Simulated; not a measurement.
# A frame of liquid ZrO2 from 3073 K (195 atoms): geometry optimisation, part 3 of 3

Wanted: the relaxed structure of a frame of liquid ZrO2 from 3073 K (195 atoms) and its electronic structure.

Kohn-Sham DFT, PBE, PAW (set soft_2), plane waves.

The cell: 130 O and 65 Zr. The network of bonds at the start is that of the classical potential that made the cell. The Brillouin zone is sampled at Γ only, in a cell whose shortest periodic width is 14 Å.

So far, density (g/cm³): step 4 (distances and neighbours after relaxation) 4.46.

### Step 5. Single point at the relaxed geometry

One more single point at the end of the walk gives the fuller output and checks the residual forces.

The input, input.yaml:

```yaml
crystal:
  lattice:
    - [14.398, 0.0, 0.0]
    - [0.0, 14.398, 0.0]
    - [0.0, 0.0, 14.398]
  atoms:
    - { symbol: O, position: [0.48408, 0.65188, 0.2179] }
    - { symbol: O, position: [0.01157, 0.20414, 0.40795] }
    - { symbol: O, position: [0.64951, 0.0084, 0.71027] }
    - { symbol: O, position: [0.71723, 0.40824, 0.77562] }
    - { symbol: O, position: [0.36177, 0.70346, 0.68418] }
    - { symbol: O, position: [0.74805, 0.04738, 0.89282] }
    - { symbol: O, position: [0.20792, 0.61506, 0.06833] }
    - { symbol: O, position: [0.13338, 0.62142, 0.38402] }
    - { symbol: O, position: [0.69514, 0.58796, 0.99762] }
    - { symbol: O, position: [0.97076, 0.65741, 0.46458] }
    - { symbol: O, position: [0.2218, 0.00195, 0.47244] }
    - { symbol: O, position: [0.44916, 0.45984, 0.25078] }
    - { symbol: O, position: [0.84894, 0.50933, 0.14428] }
    - { symbol: O, position: [0.02576, 0.03519, 0.50427] }
    - { symbol: O, position: [0.4574, 0.81583, 0.46176] }
    - { symbol: O, position: [0.08666, 0.96741, 0.87902] }
    - { symbol: O, position: [0.10162, 0.72457, 0.61918] }
    - { symbol: O, position: [0.5934, 0.42767, 0.93745] }
    - { symbol: O, position: [0.43035, 0.86951, 0.86388] }
    - { symbol: O, position: [0.21042, 0.16287, 0.23094] }
    - { symbol: O, position: [0.18695, 0.50863, 0.5582] }
    - { symbol: O, position: [0.22169, 0.41042, 0.9713] }
    - { symbol: O, position: [0.54521, 0.1849, 0.53382] }
    - { symbol: O, position: [0.9308, 0.48244, 0.39365] }
    - { symbol: O, position: [0.02252, 0.30167, 0.66836] }
    - { symbol: O, position: [0.57634, 0.71103, 0.62707] }
    - { symbol: O, position: [0.4399, 0.82723, 0.28564] }
    - { symbol: O, position: [0.88528, 0.32306, 0.50817] }
    - { symbol: O, position: [0.32866, 0.42809, 0.45001] }
    - { symbol: O, position: [0.15524, 0.97442, 0.26042] }
    - { symbol: O, position: [0.39337, 0.77767, 0.01955] }
    - { symbol: O, position: [0.3424, 0.66519, 0.34137] }
    [... 157 atom lines left out ...]
    - { symbol: Zr, position: [0.89696, 0.03353, 0.90259] }
    - { symbol: Zr, position: [0.71938, 0.95665, 0.46779] }
    - { symbol: Zr, position: [0.96193, 0.0005, 0.63745] }
    - { symbol: Zr, position: [0.34771, 0.91533, 0.43182] }
    - { symbol: Zr, position: [0.36409, 0.05018, 0.9975] }
    - { symbol: Zr, position: [0.52277, 0.83746, 0.9749] }
kpoints:
  mp_grid: { grid: [1, 1, 1] }
hamiltonian:
  xc: pbe
scf:
  occupations: { method: fermi_dirac, width: 0.265 }
output:
  forces: true
  stress: true
  populations: true
  dos:
    method: { smearing: { sigma: 0.15 } }
    de: 0.1
    projected: { site_lists: { O: [O], Zr: [Zr] } }
  eigenvalues: true
  write_density: true
  write_potential: true
  volumetric_format: npy
  elf: true
```

Launch:

```console
dft run input.yaml --threads 8 --pin off --max-ram 15872MiB --backend cpu --events-out ev --progress --plain --runs-dir out
```

Numbers of over 12 decimals in the logs are rounded to 6 here.

Output:

```text
[...]
Crystal: 195 atoms, lattice volume = 2984.740 Å³
Basis set: ecut = 420 eV, 58077 PW (Γ), exchange–correlation on 200×200×200 points (8 copies of the dense FFT grid, shifted against one another)
Bands: 1041, of which v1, the nominal top of the filled ones, is band 780 counted from 1 (779 counted from 0)
Symmetry: 1 space group operations
[...]
k-points: 1
[...]
SCF iter   1: F=—  HF=-346020.217506 eV  |F-HF|=—  |Δ(HF+E_count)|=         —  Δρ=3.87e-3  dr2=3.87e-1  ethr=1.77e-3  ⟨swp⟩=5.0  Hψ=3709  notcnv=0
[...]
SCF iter  11: F=-346020.199799 eV  HF=-346020.199799 eV  |F-HF|=1.82e-8  |Δ(HF+E_count)|=   2.33e-9  Δρ=1.11e-6  dr2=3.58e-8  ethr=6.41e-12  ⟨swp⟩=9.0  Hψ=5916  notcnv=0
SCF 1 converged in 11 iterations: F = -346020.199799 eV  dr2 = 3.58e-8
[...]
WARN: The input density's exchange-correlation potential varies sharply where the density is thin. Do not read a vacuum level from v_tot or v_xc, or from such a field of the output density. On a cell that repeats whose density bears no net charge and no dipole along the vacuum's axis use v_es (v_loc + v_h of the components); [...]
SCF converged after 11 iterations
Free energy (F): -346020.199799 eV
[...]
Internal energy: -346020.036421 eV  (E = F + TS)
E sigma→0 (E₀):  -346020.118110 eV
Entropy (-TS):   -0.163378 eV (-0.838 meV/atom)
Fermi energy:    8.430288 eV
[...]
--- Forces (eV/Å), atoms counted from 1 ---
  atom   1  O      0.00058190     0.00160632    -0.00270298
  atom   2  O     -0.00225132     0.00311711    -0.00652565
  atom   3  O     -0.00128286     0.00072396    -0.00105701
  atom   4  O     -0.00087521    -0.00159833     0.00238177
  atom   5  O      0.00332279     0.00236060     0.00087954
  atom   6  O      0.00082705    -0.00094161     0.00130368
  atom   7  O     -0.00207049     0.00350599     0.00137828
  atom   8  O     -0.00320543    -0.00159577    -0.00154478
  atom   9  O      0.00175851    -0.00084436    -0.00009174
  atom  10  O     -0.00465192     0.00222354    -0.00094270
  atom  11  O     -0.00695771    -0.00211872    -0.00300359
  atom  12  O     -0.00025337    -0.00042656    -0.00212966
  atom  13  O     -0.00461756     0.00460840    -0.00176067
  atom  14  O     -0.00605681     0.00181658     0.00391829
[...]
atom 194  Zr    -0.00107281     0.00470452    -0.00125242
  atom 195  Zr    -0.00301473    -0.00479857     0.00061385
  max |Σ_I F_I| component: 2.94e-5 eV/Å
--- Stress (GPa, compression-positive) ---
       -3.129888       0.429630       0.155044
        0.429630      -2.513792       0.848034
        0.155044       0.848034      -3.173973
  P = ⅓ Tr σ = -2.9392 GPa (-29.392 kbar)
--- Band table (eV) ---
[...]
--- Löwdin populations: 195 sites ---
  site symbol       q [e]
     0      O      6.6556
     1      O      6.6329
     2      O      6.6186
[...]
194     Zr     10.5400
  spilling = 0.004487 (of n_electrons = 1560.000000)
```

Wall time 2.6 min (8 threads of Arm Neoverse V1, shared host); peak memory 6.6 GiB; 20 min of CPU time.

The program notes that the exchange-correlation potential is rough where the density is thin.

The run gave:

```yaml
free_energy: -346020.1998 eV
free_energy_per_atom: -1774.4626 eV/atom
scf_cycles: 11
pressure: -2.939 GPa
r_m_s_force_component: 0.00393 eV/Å
longest_force: 0.02473 eV/Å
fermi_energy: 8.43 eV
spacing_of_highest_filled_and_lowest_empty_level: 3.17 eV
spilling_of_the_projection: 0.004487
```

Löwdin charges by element and coordination (they lack the spilled electrons, 0.036 e an atom on average):

```csv
element,coordination,atoms,mean charge (e),spread,least,most
O,all,130,-0.675,0.041,-0.779,-0.567
O,2,33,-0.629,0.0265,-0.689,-0.567
O,3,83,-0.688,0.0314,-0.779,-0.629
O,4,14,-0.712,0.026,-0.755,-0.67
Zr,all,65,1.46,0.0288,1.39,1.51
Zr,4,1,1.48,0,1.48,1.48
Zr,5,24,1.46,0.0299,1.4,1.51
Zr,6,34,1.46,0.0275,1.39,1.50
Zr,7,5,1.46,0.0283,1.42,1.51
Zr,8,1,1.41,0,1.41,1.41
```

States in the cell by windows of 1 eV, zero at the Fermi level; the larger projections on atomic orbitals stand beside the total:

| from (eV) | to (eV) | total | O p | Zr d | O s |
| --- | --- | --- | --- | --- | --- |
| -18 | -17 | 152.8 | 0.3 | 13.7 | 126.0 |
| -17 | -16 | 32.1 | 0.1 | 2.4 | 26.8 |
| -16 | -7 | 0.0 | 0.0 | 0.0 | 0.0 |
| -7 | -6 | 18.2 | 12.4 | 4.7 | 0.1 |
| -6 | -5 | 171.4 | 119.7 | 44.0 | 0.8 |
| -5 | -4 | 185.7 | 140.5 | 36.8 | 1.3 |
| -4 | -3 | 197.8 | 167.6 | 22.3 | 1.5 |
| -3 | -2 | 186.1 | 170.3 | 10.7 | 0.9 |
| -2 | -1 | 20.8 | 19.6 | 0.8 | 0.1 |
| -1 | 1 | 0.0 | 0.0 | 0.0 | 0.0 |
| 1 | 2 | 13.2 | 1.3 | 11.0 | 0.2 |
| 2 | 3 | 135.2 | 14.3 | 110.9 | 2.1 |
| 3 | 4 | 165.5 | 24.2 | 125.8 | 4.0 |
| 4 | 5 | 135.5 | 24.7 | 89.3 | 5.9 |

Between -26 and -18 eV lie 75 more states.

The stored curve holds about 1040 of the 1560 electrons; the rest, give or take the few that broadening carries across the Fermi level, lie in deeper levels below its range.

The levels nearest the highest filled one (over half full), pooled over k-points and spins:

| level less the highest filled one (eV) | occupation |
| --- | --- |
| -0.215 | 2.00 |
| -0.212 | 2.00 |
| -0.180 | 2.00 |
| -0.137 | 2.00 |
| -0.0873 | 2.00 |
| 0 | 2.00 |
| 3.17 | 0.008 |
| 3.45 | 0.003 |
| 3.55 | 0.002 |
| 3.60 | 0.002 |
| 3.63 | 0.001 |
| 3.64 | 0.001 |

Valence density in the bc plane at fractional x = 0.021, with atoms of O and Zr within 0.2 Å of it. It is the smooth field of the valence electrons, not physical close to the nuclei.

Values in e/Å³, 13 rows by 16 columns, each cell a mean:
```
0.1 0.4 1.1 0.2 0.1 0.1 0.4 0.8 0.1 0.0 0.0 0.1 0.0 0.0 0.0 0.1
0.1 0.7 2.2 0.4 0.3 0.2 0.6 0.9 0.1 0.0 0.0 0.0 0.0 0.0 0.1 0.3
0.0 0.1 0.3 2.6 1.4 0.1 0.2 0.3 0.0 0.0 0.0 0.0 0.0 0.0 0.0 0.1
0.1 1.3 2.4 0.9 1.3 0.8 0.1 0.0 0.0 0.0 0.0 0.0 0.0 0.0 0.2 0.3
0.6 1.0 1.6 0.5 2.7 2.1 0.2 0.3 0.9 0.2 0.0 0.1 0.0 0.0 0.3 0.8
0.9 0.3 1.3 3.4 0.8 0.2 0.1 0.6 3.7 0.6 0.1 0.1 0.0 0.0 0.0 0.2
3.8 1.2 0.5 1.4 0.3 0.3 0.1 0.1 0.2 0.2 0.7 0.2 0.3 1.2 0.3 0.3
0.4 0.2 1.0 3.9 0.5 0.2 0.1 0.1 0.1 0.2 0.4 0.2 0.5 3.6 0.6 0.2
2.1 0.2 0.2 0.6 0.2 0.3 0.1 0.1 0.1 1.9 2.3 0.2 0.0 0.1 0.1 1.5
0.9 0.2 0.1 0.0 0.4 2.7 0.5 0.3 2.4 1.6 1.5 0.3 0.1 0.0 0.0 0.7
2.9 1.0 1.1 0.1 0.1 0.7 0.7 0.7 2.7 0.5 0.1 0.1 0.1 0.1 0.2 2.6
0.5 0.4 1.6 1.1 0.1 0.1 0.7 0.6 0.1 0.0 0.2 1.2 0.3 0.7 1.1 0.4
0.2 0.3 2.5 2.1 0.1 0.1 1.8 3.6 0.2 0.0 0.4 2.3 0.4 0.2 0.3 0.1
```
Columns run along b (14.4 Å), rows up along c (14.4 Å). Atoms in or near the plane, at fractional coordinates: O at (0.20, 0.41), O at (0.04, 0.50), O at (0.30, 0.67), O at (0.13, 0.69), O at (0.84, 0.44), O at (0.44, 0.02), O at (0.52, 0.58), O at (0.53, 0.22), Zr at (0.21, 0.56), Zr at (0.00, 0.19), Zr at (0.62, 0.31), Zr at (0.17, 0.06).

Electrostatic potential energy in the bc plane at fractional x = 0.021, with atoms of O and Zr within 0.2 Å of it. With pseudopotentials it is smooth inside the atoms' cores, unlike the true potential.

Ten even steps from '0' (-43 eV) to '9' (14 eV), each cell a mean:
```
99999887889999999767999999999999999999999
99997457999999987666789999999999999999999
99996336999999986434689999999999999999999
99999887655789987666889999999999999999999
99999975000378999888999999999999999999999
99999985101478999999999999999999999999999
89985347766778999999999999999999999999999
67872027987302698888999999999999999999877
45788778777524787778888999999999999999875
67888862114789988888312699999999999999877
87798730001689999999634788889999999999998
30169863124789999999999888889999999999998
63479988778899999999999988778999964589999
99988984137888889999999999889999820168888
88888984137876678999999877788999987798888
25899999899887788999998520137899999999974
36999999999998899999997400015899999999984
77899999999973259999855642257899999999887
02688899999985468888301588889999999998630
00476579999999876567756899999999999998500
24788777889999864346899999999999999888752
88887521257999887678999999997679998657988
99986200026899998435999999983148999889999
99997521257899997202899999998789999999999
```
Columns run along b (14.4 Å; values clipped at the 3rd and 97th percentile), rows up along c (14.4 Å). Atoms in or near the plane, at fractional coordinates: O at (0.20, 0.41), O at (0.04, 0.50), O at (0.30, 0.67), O at (0.13, 0.69), O at (0.84, 0.44), O at (0.44, 0.02), O at (0.52, 0.58), O at (0.53, 0.22), Zr at (0.21, 0.56), Zr at (0.00, 0.19), Zr at (0.62, 0.31), Zr at (0.17, 0.06).

Mean Löwdin charges: O -0.68, Zr +1.46 e (they miss 0.45 % of the electrons, so they add up to more than the cell's charge). The largest share in the top eV of filled states is O p (94 % of the projected weight), and in the lowest eV of empty states Zr d (85 % of the projected weight).

The surroundings of O91, which has 4 bonded neighbours where the commonest count for O is 3, nearest first, numbered as they follow in the input and with coordinates relative to it.

```csv
atom,x,y,z,distance (Å),bonds,Löwdin charge (e)
O91,0.00,0.00,0.00,0.00,4,-0.76
Zr181,1.47,-1.10,1.19,2.19,6,1.46
Zr149,-1.97,-0.92,-0.32,2.20,5,1.47
Zr151,-0.80,2.18,0.17,2.33,6,1.50
Zr153,0.79,-0.52,-2.33,2.51,7,1.47
O37,-2.50,0.99,-0.25,2.70,3,-0.65
O119,-0.97,-1.48,-2.06,2.71,3,-0.67
O55,2.22,-1.35,-0.91,2.75,4,-0.71
O104,-0.09,1.97,-2.01,2.81,4,-0.73
O23,-1.94,-1.76,1.43,2.98,2,-0.62
```

The column of bonds counts only the pairs O-Zr within 2.88 Å; other neighbours, such as metal atoms beside each other in a compound, aren't counted, and periodic images can show an atom twice.

### Step 6. A changed input

The input is spoilt on purpose; the run shows how that looks.

The input, input.yaml:

```yaml
crystal:
  lattice:
    - [14.398, 0.0, 0.0]
    - [0.0, 14.398, 0.0]
    - [0.0, 0.0, 14.398]
  atoms:
    - { symbol: o, position: [0.50911, 0.62941, 0.12966] }
    - { symbol: O, position: [0.00054, 0.22159, 0.38166] }
    - { symbol: O, position: [0.60483, 0.98481, 0.74707] }
    - { symbol: O, position: [0.69605, 0.36779, 0.76228] }
    - { symbol: O, position: [0.34039, 0.7323, 0.6991] }
    - { symbol: O, position: [0.77669, 0.08032, 0.85296] }
    - { symbol: O, position: [0.2351, 0.60805, 0.05866] }
    - { symbol: O, position: [0.13454, 0.61142, 0.37312] }
    - { symbol: O, position: [0.66486, 0.58814, 0.00488] }
    - { symbol: O, position: [0.00183, 0.70878, 0.42245] }
    - { symbol: O, position: [0.23242, 0.02056, 0.52476] }
    - { symbol: O, position: [0.44163, 0.44854, 0.23208] }
    - { symbol: O, position: [0.83308, 0.50945, 0.09629] }
    - { symbol: O, position: [0.0432, 0.06771, 0.524] }
    - { symbol: O, position: [0.42308, 0.82667, 0.45017] }
    - { symbol: O, position: [0.09271, 0.02631, 0.86145] }
    - { symbol: O, position: [0.0673, 0.7346, 0.6289] }
    - { symbol: O, position: [0.594, 0.4123, 0.90332] }
    - { symbol: O, position: [0.41672, 0.8587, 0.82025] }
    - { symbol: O, position: [0.2599, 0.15288, 0.24637] }
    - { symbol: O, position: [0.19253, 0.50214, 0.53463] }
    - { symbol: O, position: [0.16261, 0.41036, 0.94677] }
    - { symbol: O, position: [0.58682, 0.19914, 0.5273] }
    - { symbol: O, position: [0.92104, 0.4543, 0.39584] }
    - { symbol: O, position: [0.03915, 0.28088, 0.6531] }
    - { symbol: O, position: [0.58245, 0.72256, 0.64951] }
    - { symbol: O, position: [0.4973, 0.79459, 0.26268] }
    - { symbol: O, position: [0.86306, 0.36864, 0.56052] }
    - { symbol: O, position: [0.30655, 0.46809, 0.43022] }
    - { symbol: O, position: [0.20757, 0.98295, 0.2935] }
    - { symbol: O, position: [0.39605, 0.81941, 0.99154] }
    - { symbol: O, position: [0.33247, 0.67678, 0.36545] }
    [... 157 atom lines left out ...]
    - { symbol: Zr, position: [0.94391, 0.03345, 0.8608] }
    - { symbol: Zr, position: [0.72605, 0.92642, 0.47018] }
    - { symbol: Zr, position: [0.97389, 0.99089, 0.63597] }
    - { symbol: Zr, position: [0.38896, 0.95466, 0.47892] }
    - { symbol: Zr, position: [0.37173, 0.02839, 0.00376] }
    - { symbol: Zr, position: [0.52565, 0.8305, 0.93612] }
kpoints:
  mp_grid: { grid: [1, 1, 1] }
hamiltonian:
  xc: pbe
scf:
  occupations: { method: fermi_dirac, width: 0.265 }
  max_iter: 80
output:
  forces: true
```

Output:

```text
Error: YAML parse error: error: line 7 column 17: `o` is not an element symbol (H … Og, case-exact)
 --> <input>:7:17
  |
5 |     - [0.0, 0.0, 14.398]
6 |   atoms:
7 |     - { symbol: o, position: [0.50911, 0.62941, 0.12966] }
  |                 ^ `o` is not an element symbol (H … Og, case-exact)
8 |     - { symbol: O, position: [0.00054, 0.22159, 0.38166] }
9 |     - { symbol: O, position: [0.60483, 0.98481, 0.74707] }
  |
```

It took 0.03 s on 8 threads; peak memory 0.02 GiB.

The input was rejected at the start.

The program's message: “Error: YAML parse error: error: line 7 column 17: `o` is not an element symbol (H … Og, case-exact)”

The fault in the input: an unknown element (crystal.atoms[0].symbol = "o"). The fix is to type the element's symbol rightly.

### Step 7. Results

* energy change in the relaxation: -348.4 meV/atom
* r.m.s. displacement: 0.669 Å
* largest displacement: 1.36 Å
* free energy per atom: -1774.4626 eV/atom
* pressure: -2.939 GPa
* r.m.s. force component: 0.00393 eV/Å
* gap (highest filled to lowest empty level): 3.17 eV
* wall time of the 3 DFT runs: 53 min

In words: Relaxation lowers the energy by 348 meV/atom and moves atoms by 0.67 Å r.m.s.; the r.m.s. force component goes from 1.5 to 0.0039 eV/Å, the pressure goes from -8.8 to -2.9 GPa. By the final cutoffs 34 of 378 bonded pairs parted and 27 joined. First to last step the energy falls by 67.934 eV; the largest move, 1.36 Å, is that of O1, with 2 other atoms within 2 % of it. The O-Zr bonds go from 2.216 Å (spread 0.208) to 2.141 Å (spread 0.152), and their number from 378 to 371. With the cutoffs above, 64 % of O atoms have 3 and 52 % of Zr atoms have 6 bonded neighbours. Between filled and empty levels lie 3.17 eV (at Γ alone); a semilocal functional tends to put such gaps too low. In a disordered cell it changes from sample to sample and from frame to frame.

Caveats: The starting topology of bonds comes from the classical model; in DFT 34 of its 378 bonded pairs passed out of the cutoffs and 27 came within them. The pressure of -2.9 GPa shows the cell to be stretched for this functional.

[Logs are printed without paths, hosts, clocks, repeated set-up lines and the standing remarks that a program may print on its own settings, such as how far it seeks lower states.]

[Hosts, paths, dates, database ids (printed as entryN), source tags and the programs' standing remarks are cut or masked in the printed files.]
